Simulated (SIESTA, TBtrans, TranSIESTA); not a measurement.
# Transport through Au(111) with the stacking steps - + + -, part 3 of 4

Aim: how much does the transmission of Au(111) with the stacking steps - + + - hang on the level of theory, and what does each level cost? The current runs along the third cell vector; the first and last atoms are layers of the leads.

SIESTA 5.4.2, TranSIESTA 5.4.2 and TBtrans 5.4.2; PBE, numerical atomic orbitals (DZP), PseudoDojo norm-conserving files converted to PSML; other levels are named step by step (the session's first sound run).

So far, transmission at the Fermi level: step 4 (transmission at zero bias, case PBE, DZP) 0.765; step 6 (case basis DZ) 0.780. Also open channels of the lead: step 4 0.805; step 6 0.781.

## 8. Transmission at zero bias, case functional LDA

This step: LDA, numerical atomic orbitals (DZP), PseudoDojo norm-conserving files converted to PSML; open system by non-equilibrium Green functions (TBtrans 5.4.2).

TBT.fdf reads:

```
TS.Voltage 0 eV
%block TBT.k
  18 0 0 0.0
  0 18 0 0.0
  0 0 1 0.0
%endblock TBT.k
%block TBT.Contour.line
  from -1.02 eV to 1.02 eV
  delta 0.04 eV
  method mid-rule
%endblock TBT.Contour.line
TBT.T.Bulk true
TBT.DOS.Gf true
TBT.T.Eig 0
TBT.Elecs.Eta 0.0001 eV
%include DEV.fdf
```

The run is started by

```bash
> OMP_NUM_THREADS=1 mpirun -n 4 tbtrans TBT.fdf > lda.tbt0.out
```

The log of the run:

```text
[set-up: chosen lines alone; mixer, timer, moment and ruler lines and repeats of a warning are left out throughout]
                           *  WELCOME TO TBtrans  *
reinit: Reading from file TBT.fdf
reinit: System Label: DEV
tbt: Number of transport k-points = 164
tbt: Electronic temperature (reference)             =  300.0000 K
tbt: No applied bias
tbt:           >> Electrodes <<
tbt: >> Left
tbt:   Chemical shift                               =    0.000000 eV
tbt:   Electronic temperature                       =  300.000000 K
[...]
tbt:   Electronic temperature                       =  300.000000 K
tbt:   Electrode self-energy imaginary Eta          =  0.1000E-03 eV
ts:              >> TBtrans contour <<
 Left principal cell is perfect!
 Right principal cell is perfect!
Region (10): [A]-device
  [ 4 -- 13 ]
  [ 1 -- 3 ]
  [ 4 -- 5 ]
  [ 14 -- 16 ]
  [ 12 -- 13 ]
Region (6): [TRI] device region
tbt: [memory] sum of electrode and sparse: 3.957 MB
tbt: Estimated file size of DEV.TBT.nc: 9.804 MB
[...]
Currents (ensure entire Fermi function window):
Left -> Right, V [V] / I [A]:  0.00000     V /  0.00000     A
Left -> Right, V [V] / P [W]:  0.00000     V /  0.00000     W
```

Elapsed: 42 s, on 4 MPI ranks of Arm Neoverse V2, shared host; peak memory 0.19 GiB.

One spin. Transmission against energy, zero at the Fermi level:

energy (eV), transmission and a bar from the least value:
```
   -1.000      0.606 
   -0.960      0.609 
   -0.880      0.630 ###
   -0.840      0.643 ####
   -0.800      0.656 ######
   -0.720      0.659 ######
   -0.680      0.653 #####
   -0.640      0.651 #####
   -0.560      0.650 #####
   -0.520      0.653 #####
   -0.440      0.662 ######
   -0.400      0.665 #######
   -0.360      0.667 #######
   -0.280      0.705 ###########
   -0.240      0.736 ##############
   -0.200      0.752 ################
   -0.120      0.757 #################
   -0.080      0.757 #################
   -0.040      0.786 ####################
    0.000      0.762 #################
    0.040      0.758 #################
    0.080      0.757 #################
    0.120      0.759 #################
    0.200      0.764 #################
    0.240      0.768 ##################
    0.280      0.774 ###################
    0.360      0.788 ####################
    0.400      0.793 #####################
    0.440      0.795 #####################
    0.520      0.778 ###################
    0.560      0.791 ####################
    0.640      0.833 #########################
    0.680      0.841 ##########################
    0.720      0.849 ###########################
    0.800      0.877 ##############################
    0.840      0.875 ##############################
    0.880      0.874 ##############################
    0.960      0.874 ##############################
    1.000      0.875 ##############################
```

The conductance is 0.766 G0, within 0.5 % of that of the case PBE, DZP. Per area that is a resistance of 0.00127 Ω µm², or 0.0626 fΩ m² once the contact resistance of the lead's 0.8053 channels (thermal mean) is taken off.

## 9. Self-consistent junction, 0 V, case energy shift 0.02 Ry

This step: PBE, numerical atomic orbitals (DZP), PseudoDojo norm-conserving files converted to PSML; open system by non-equilibrium Green functions (TranSIESTA 5.4.2).

Changed here: energy shift 0.02 Ry. The energy shift sets how far the orbitals reach: a smaller one gives longer tails, which matter for tunnelling. The electrode was run again at this level first.

DEV.fdf reads:

```
SystemLabel DEV
NumberOfAtoms 16
NumberOfSpecies 1
%block ChemicalSpeciesLabel
  1 79 Au
%endblock ChemicalSpeciesLabel
LatticeConstant 1.0 Ang
%block LatticeVectors
  2.948635 0.000000 0.000000
  1.474318 2.553593 0.000000
  0.000000 0.000000 38.520810
%endblock LatticeVectors
AtomicCoordinatesFormat Ang
%block AtomicCoordinatesAndAtomicSpecies
  0.000000 0.000000 1.203775 1
  1.474318 0.851198 3.611326 1
  2.948635 1.702395 6.018877 1
  0.000000 0.000000 8.426427 1
  1.474318 0.851198 10.833978 1
  2.948635 1.702395 13.241528 1
  1.474318 0.851198 15.649079 1
  2.948635 1.702395 18.056630 1
  0.000000 0.000000 20.464180 1
  2.948635 1.702395 22.871731 1
  0.000000 0.000000 25.279282 1
  1.474318 0.851198 27.686832 1
  2.948635 1.702395 30.094383 1
  0.000000 0.000000 32.501933 1
  1.474318 0.851198 34.909484 1
  2.948635 1.702395 37.317035 1
%endblock AtomicCoordinatesAndAtomicSpecies
XC.Functional GGA
XC.Authors PBE
PAO.BasisSize DZP
PAO.EnergyShift 0.02 Ry
PAO.SplitNorm 0.15
Mesh.Cutoff 300 Ry
ElectronicTemperature 300 K
Spin non-polarized
MaxSCFIterations 200
SCF.MustConverge true
SCF.DM.Tolerance 0.002
SCF.H.Tolerance 0.03 eV
TS.SCF.DM.Tolerance 0.0001
TS.SCF.H.Tolerance 2.205e-04 Ry
SCF.Mixer.Method Pulay
SCF.Mixer.Weight 0.05
SCF.Mixer.History 10
WriteMullikenPop 1
%block kgrid.MonkhorstPack
  10 0 0 0.0
  0 10 0 0.0
  0 0 2 0.0
%endblock kgrid.MonkhorstPack
%block TS.Elecs
  Left
  Right
%endblock TS.Elecs
%block TS.Elec.Left
  HS ELEC.TSHS
  DM-init bulk
  chemical-potential Left
  semi-inf-direction -A3
  electrode-position 1
  bulk true
  Eta 0.0001 eV
  Out-of-core true
  tbt.Out-of-core false
%endblock TS.Elec.Left
%block TS.Elec.Right
  HS ELEC.TSHS
  DM-init bulk
  chemical-potential Right
  semi-inf-direction +A3
  electrode-position end -1
  bulk true
  Eta 0.0001 eV
  Out-of-core true
  tbt.Out-of-core false
%endblock TS.Elec.Right
%block TS.ChemPots
  Left
  Right
%endblock TS.ChemPots
%block TS.ChemPot.Left
  mu V/2
  contour.eq
    begin
      C-Left
      T-Left
    end
%endblock TS.ChemPot.Left
%block TS.Contour.C-Left
  part circle
  from -130.0 eV + V/2 to -10 kT + V/2
  points 40
  method g-legendre
%endblock TS.Contour.C-Left
%block TS.Contour.T-Left
  part tail
  from prev to inf
  points 10
  method g-fermi
%endblock TS.Contour.T-Left
%block TS.ChemPot.Right
  mu -V/2
  contour.eq
    begin
      C-Right
      T-Right
    end
%endblock TS.ChemPot.Right
%block TS.Contour.C-Right
  part circle
  from -130.0 eV - V/2 to -10 kT - V/2
  points 40
  method g-legendre
%endblock TS.Contour.C-Right
%block TS.Contour.T-Right
  part tail
  from prev to inf
  points 10
  method g-fermi
%endblock TS.Contour.T-Right
TS.Elecs.Neglect.Principal true
TS.Contours.Eq.Pole 2.5 eV
%block TS.Contours.nEq
  neq
%endblock TS.Contours.nEq
%block TS.Contour.nEq.neq
  part line
  from -|V|/2 - 5 kT to |V|/2 + 5 kT
  delta 0.02 eV
  method mid-rule
%endblock TS.Contour.nEq.neq
Diag.ParallelOverK true
SaveElectrostaticPotential true
DM.UseSaveDM true
SolutionMethod transiesta
TS.Voltage 0 eV
TS.SCF.dQ.Converge false
TS.Contours.nEq.Eta 0.005 eV
```

The run is started by

```bash
> OMP_NUM_THREADS=1 mpirun -n 4 siesta DEV.fdf > short.scf0.out
```

The log of the run:

```text
[...]
initatomlists: Number of atoms, orbitals, and projectors:     16   304   400
siesta: k-grid: Number of k-points = 116
ts: Voltage                                         =    0.0000 Volts
Attempting to read DM, EDM from TSDE file... Failed...
Attempting to read DM from file... Failed...
InitMesh: MESH = 30 x 30 x 432 = 388800
[...]
iscf     Eharris(eV)        E_KS(eV)     FreeEng(eV)     dDmax    Ef(eV) dHmax(eV)
[...]
ts-scf:   10   -71828.839971   -71828.837942   -71828.837942  0.000110 -2.172640  0.050271
[...]
ts-scf:   12   -71828.836227   -71828.837783   -71828.837783  0.000123 -2.172640  0.006866
ts-q:   189.476    56.477     0.524    56.477     0.524  0.162E-02
ts-scf:   13   -71828.838145   -71828.837887   -71828.837887  0.000019 -2.172640  0.001825
[...]
SCF Convergence by DM+H criterion
max |DM_out - DM_in|         :     0.0000188063
max |H_out - H_in|      (eV) :     0.0018250120
     Q(TS) - Q(dev)          :     0.0016241938
SCF cycle converged after 13 iterations
Total charge                  [Q]  :    304.00162
Excess charge                [dQ]  :  1.62419E-03
siesta:         Total =  -64485.412670
siesta:         Fermi =      -2.172640
Job completed
```

Wall time 1.9 min (4 MPI ranks); peak memory 0.83 GiB.

The open region is not held to a fixed charge; it ends 0.0016 electron over neutrality, which is small.

## 10. Transmission at zero bias, case energy shift 0.02 Ry

This step: PBE, numerical atomic orbitals (DZP), PseudoDojo norm-conserving files converted to PSML; open system by non-equilibrium Green functions (TBtrans 5.4.2).

TBT.fdf is that of step 8.

The run is started by

```bash
> OMP_NUM_THREADS=1 mpirun -n 4 tbtrans TBT.fdf > short.tbt0.out
```

The log of the run:

```text
[set-up: chosen lines alone; mixer, timer, moment and ruler lines and repeats of a warning are left out throughout]
                           *  WELCOME TO TBtrans  *
reinit: Reading from file TBT.fdf
reinit: System Label: DEV
tbt: Number of transport k-points = 164
tbt: Electronic temperature (reference)             =  300.0000 K
tbt: No applied bias
tbt:           >> Electrodes <<
tbt: >> Left
tbt:   Chemical shift                               =    0.000000 eV
tbt:   Electronic temperature                       =  300.000000 K
[...]
tbt:   Electronic temperature                       =  300.000000 K
tbt:   Electrode self-energy imaginary Eta          =  0.1000E-03 eV
ts:              >> TBtrans contour <<
 Left principal cell is perfect!
 Right principal cell is perfect!
Region (10): [A]-device
  [ 4 -- 13 ]
  [ 1 -- 3 ]
  [ 4 -- 5 ]
  [ 14 -- 16 ]
  [ 12 -- 13 ]
Region (6): [TRI] device region
tbt: [memory] sum of electrode and sparse: 3.898 MB
tbt: Estimated file size of DEV.TBT.nc: 9.804 MB
[...]
Currents (ensure entire Fermi function window):
Left -> Right, V [V] / I [A]:  0.00000     V /  0.00000     A
Left -> Right, V [V] / P [W]:  0.00000     V /  0.00000     W
```

Run time: 42 s. Hardware: 4 MPI ranks; peak memory 0.24 GiB.

One spin. Transmission against energy, zero at the Fermi level:

energy (eV), transmission and a bar from the least value:
```
   -1.000      0.606 
   -0.920      0.619 #
   -0.800      0.659 ######
   -0.720      0.658 ######
   -0.600      0.649 #####
   -0.520      0.653 #####
   -0.440      0.662 ######
   -0.320      0.668 #######
   -0.240      0.732 ##############
   -0.160      0.758 #################
   -0.040      0.776 ###################
    0.000      0.758 #################
    0.040      0.756 #################
    0.160      0.761 #################
    0.240      0.769 ##################
    0.320      0.782 ####################
    0.440      0.777 ###################
    0.520      0.778 ###################
    0.600      0.816 #######################
    0.720      0.858 ############################
    0.800      0.874 ##############################
    0.920      0.875 ##############################
    1.000      0.875 ##############################
```

The conductance is 0.762 G0, 0.60 % under that of the case PBE, DZP. Per area that is a resistance of 0.00128 Ω µm², or 0.0684 fΩ m² once the contact resistance of the lead's 0.8053 channels (thermal mean) is taken off.

## 11. Self-consistent junction, 0 V, case periodic cell

This step: PBE, numerical atomic orbitals (DZP), PseudoDojo norm-conserving files converted to PSML; periodic run of the junction (SIESTA 5.4.2).

Changed here: periodic cell. A periodic run needs no contour and no self-energies in its cycle; at zero bias it agrees with the open one where the leads screen well.

Edit DEV.fdf of step 9 so:

```diff
@@ -34,3 +34,3 @@
 PAO.BasisSize DZP
-PAO.EnergyShift 0.02 Ry
+PAO.EnergyShift 0.01 Ry
 PAO.SplitNorm 0.15
@@ -41,6 +41,4 @@
 SCF.MustConverge true
-SCF.DM.Tolerance 0.002
-SCF.H.Tolerance 0.03 eV
-TS.SCF.DM.Tolerance 0.0001
-TS.SCF.H.Tolerance 2.205e-04 Ry
+SCF.DM.Tolerance 0.0001
+SCF.H.Tolerance 0.001 eV
 SCF.Mixer.Method Pulay
@@ -138,5 +136,3 @@
 DM.UseSaveDM true
-SolutionMethod transiesta
-TS.Voltage 0 eV
-TS.SCF.dQ.Converge false
-TS.Contours.nEq.Eta 0.005 eV
+SolutionMethod diagon
+TS.HS.Save true
```

The run is started by

```bash
> OMP_NUM_THREADS=1 mpirun -n 4 siesta DEV.fdf > periodic.scf0.out
```

The log of the run:

```text
[...]
initatomlists: Number of atoms, orbitals, and projectors:     16   304   400
siesta: k-grid: Number of k-points = 116
Attempting to read DM from file... Failed...
InitMesh: MESH = 30 x 30 x 432 = 388800
[...]
iscf     Eharris(eV)        E_KS(eV)     FreeEng(eV)     dDmax    Ef(eV) dHmax(eV)
[...]
scf:   19   -64503.558004   -64503.558005   -64503.571339  0.000041 -1.586099  0.001987
   scf:   20   -64503.558003   -64503.558004   -64503.571339  0.000024 -1.586119  0.002576
   scf:   21   -64503.558002   -64503.558003   -64503.571339  0.000022 -1.586177  0.001099
   scf:   22   -64503.558001   -64503.558002   -64503.571339  0.000017 -1.586194  0.000788
[...]
SCF Convergence by DM+H criterion
max |DM_out - DM_in|         :     0.0000172062
max |H_out - H_in|      (eV) :     0.0007880618
SCF cycle converged after 22 iterations
siesta:         Total =  -64503.558002
siesta:         Fermi =      -1.586194
Job completed
```

It took 69 s on 4 MPI ranks; peak memory 0.86 GiB.

Counted from each run's Fermi level, the end layer's on-site energies lie 0.012 eV from those of the bulk electrode, a small step on average.

## 12. Transmission at zero bias, case periodic cell

This step: PBE, numerical atomic orbitals (DZP), PseudoDojo norm-conserving files converted to PSML; Hamiltonian of the periodic cell between leads' self-energies (TBtrans 5.4.2).

Edit TBT.fdf of step 10 so:

```diff
@@ -1,2 +1,3 @@
 TS.Voltage 0 eV
+TBT.HS DEV.TSHS
 %block TBT.k
```

The run is started by

```bash
> OMP_NUM_THREADS=1 mpirun -n 4 tbtrans TBT.fdf > periodic.tbt0.out
```

The log of the run:

```text
[set-up: chosen lines alone; mixer, timer, moment and ruler lines and repeats of a warning are left out throughout]
                           *  WELCOME TO TBtrans  *
reinit: Reading from file TBT.fdf
reinit: System Label: DEV
tbt: Number of transport k-points = 164
tbt: Electronic temperature (reference)             =  300.0000 K
tbt: No applied bias
tbt:           >> Electrodes <<
tbt: >> Left
tbt:   Chemical shift                               =    0.000000 eV
tbt:   Electronic temperature                       =  300.000000 K
[...]
tbt:   Electronic temperature                       =  300.000000 K
tbt:   Electrode self-energy imaginary Eta          =  0.1000E-03 eV
ts:              >> TBtrans contour <<
 Left principal cell is perfect!
 Right principal cell is perfect!
Region (10): [A]-device
  [ 4 -- 13 ]
  [ 1 -- 3 ]
  [ 4 -- 5 ]
  [ 14 -- 16 ]
  [ 12 -- 13 ]
Region (6): [TRI] device region
tbt: [memory] sum of electrode and sparse: 3.957 MB
tbt: Estimated file size of DEV.TBT.nc: 9.804 MB
[...]
Currents (ensure entire Fermi function window):
Left -> Right, V [V] / I [A]:  0.00000     V /  0.00000     A
Left -> Right, V [V] / P [W]:  0.00000     V /  0.00000     W
```

It took 43 s on 4 MPI ranks; peak memory 0.21 GiB.

One spin. The transmission by energy, zero at the Fermi level:

energy (eV), transmission and a bar from the least value:
```
   -1.000      0.608 
   -0.920      0.624 ##
   -0.880      0.635 ###
   -0.800      0.659 ######
   -0.720      0.657 ######
   -0.640      0.651 #####
   -0.600      0.648 #####
   -0.520      0.653 #####
   -0.440      0.661 ######
   -0.360      0.667 #######
   -0.320      0.670 #######
   -0.240      0.743 ###############
   -0.160      0.775 ###################
   -0.120      0.756 #################
   -0.040      0.787 ####################
    0.000      0.764 #################
    0.040      0.759 #################
    0.120      0.760 #################
    0.160      0.761 #################
    0.240      0.768 ##################
    0.320      0.780 ###################
    0.360      0.787 ####################
    0.440      0.794 #####################
    0.520      0.778 ###################
    0.600      0.822 ########################
    0.640      0.833 #########################
    0.720      0.847 ###########################
    0.800      0.877 ##############################
    0.880      0.874 ##############################
    0.920      0.874 ##############################
    1.000      0.875 ##############################
```

The conductance is 0.767 G0, within 0.5 % of that of the case PBE, DZP. Per area that is a resistance of 0.00127 Ω µm², or 0.0605 fΩ m² once the contact resistance of the lead's 0.8054 channels (thermal mean) is taken off.

## 13. Levels compared

This step: transmission of one junction over levels of basis, functional and code, with cost (SIESTA post-processed).

The levels are set side by side. They share one geometry, unless a row names other leads, so they differ by the settings that each row names.

Times from shared hosts. Ladder, by row:

| level | program | T at E_F, sum over listed spins | conductance (G0) | r.m.s. of T(E) from the first row | core-minutes, all zero-bias steps |
| --- | --- | --- | --- | --- | --- |
| PBE, DZP | TBtrans | 0.7645 | 0.7667 | 0 | 10.6 |
| basis DZ | TBtrans | 0.7798 | 0.7798 | 0.0547 | 6.21 |
| functional LDA | TBtrans | 0.762 | 0.7656 | 0.003895 | 10.56 |
| energy shift 0.02 Ry | TBtrans | 0.7579 | 0.7621 | 0.007016 | 10.78 |
| periodic cell | TBtrans | 0.764 | 0.767 | 5.09e-4 | 7.81 |

1e-10 stands for smaller values and for energies where a level's lead has no channel. Transmission against energy, zero at the Fermi level:

```csv
energy (eV),"PBE, DZP",basis DZ,functional LDA,energy shift 0.02 Ry,periodic cell
-1.000,0.608,0.651,0.606,0.606,0.608
-0.920,0.624,0.651,0.619,0.619,0.624
-0.840,0.645,0.651,0.643,0.643,0.646
-0.760,0.667,0.651,0.667,0.667,0.667
-0.680,0.652,0.651,0.653,0.650,0.652
-0.600,0.648,0.691,0.648,0.649,0.648
-0.520,0.653,0.735,0.653,0.653,0.653
-0.440,0.661,0.742,0.662,0.662,0.661
-0.360,0.667,0.742,0.667,0.667,0.667
-0.280,0.721,0.776,0.705,0.696,0.722
-0.200,0.757,0.779,0.752,0.734,0.758
-0.120,0.756,0.779,0.757,0.759,0.756
-0.040,0.786,0.780,0.786,0.776,0.787
0.000,0.765,0.780,0.762,0.758,0.764
0.040,0.758,0.780,0.758,0.756,0.759
0.120,0.759,0.781,0.759,0.759,0.760
0.200,0.764,0.788,0.764,0.764,0.764
0.280,0.773,0.849,0.774,0.775,0.774
0.360,0.787,0.870,0.788,0.789,0.787
0.440,0.794,0.873,0.795,0.777,0.794
0.520,0.778,0.878,0.778,0.778,0.778
0.600,0.821,0.902,0.822,0.816,0.822
0.680,0.839,0.908,0.841,0.829,0.839
0.760,0.871,0.909,0.873,0.872,0.872
0.840,0.875,0.909,0.875,0.874,0.875
0.920,0.874,0.909,0.874,0.875,0.874
1.000,0.875,0.910,0.875,0.875,0.875
```

[end of part 3 of 4]

[Logs are printed without paths, hosts, clocks, repeated set-up lines and the standing remarks that a program may print on its own settings, such as how far it seeks lower states.]

[Hosts, paths, dates, database ids (printed as entryN), source tags and the programs' standing remarks are cut or masked in the printed files.]

[The hand estimate by Mott's formula is printed only where it lies within 25 % of the full integral.]
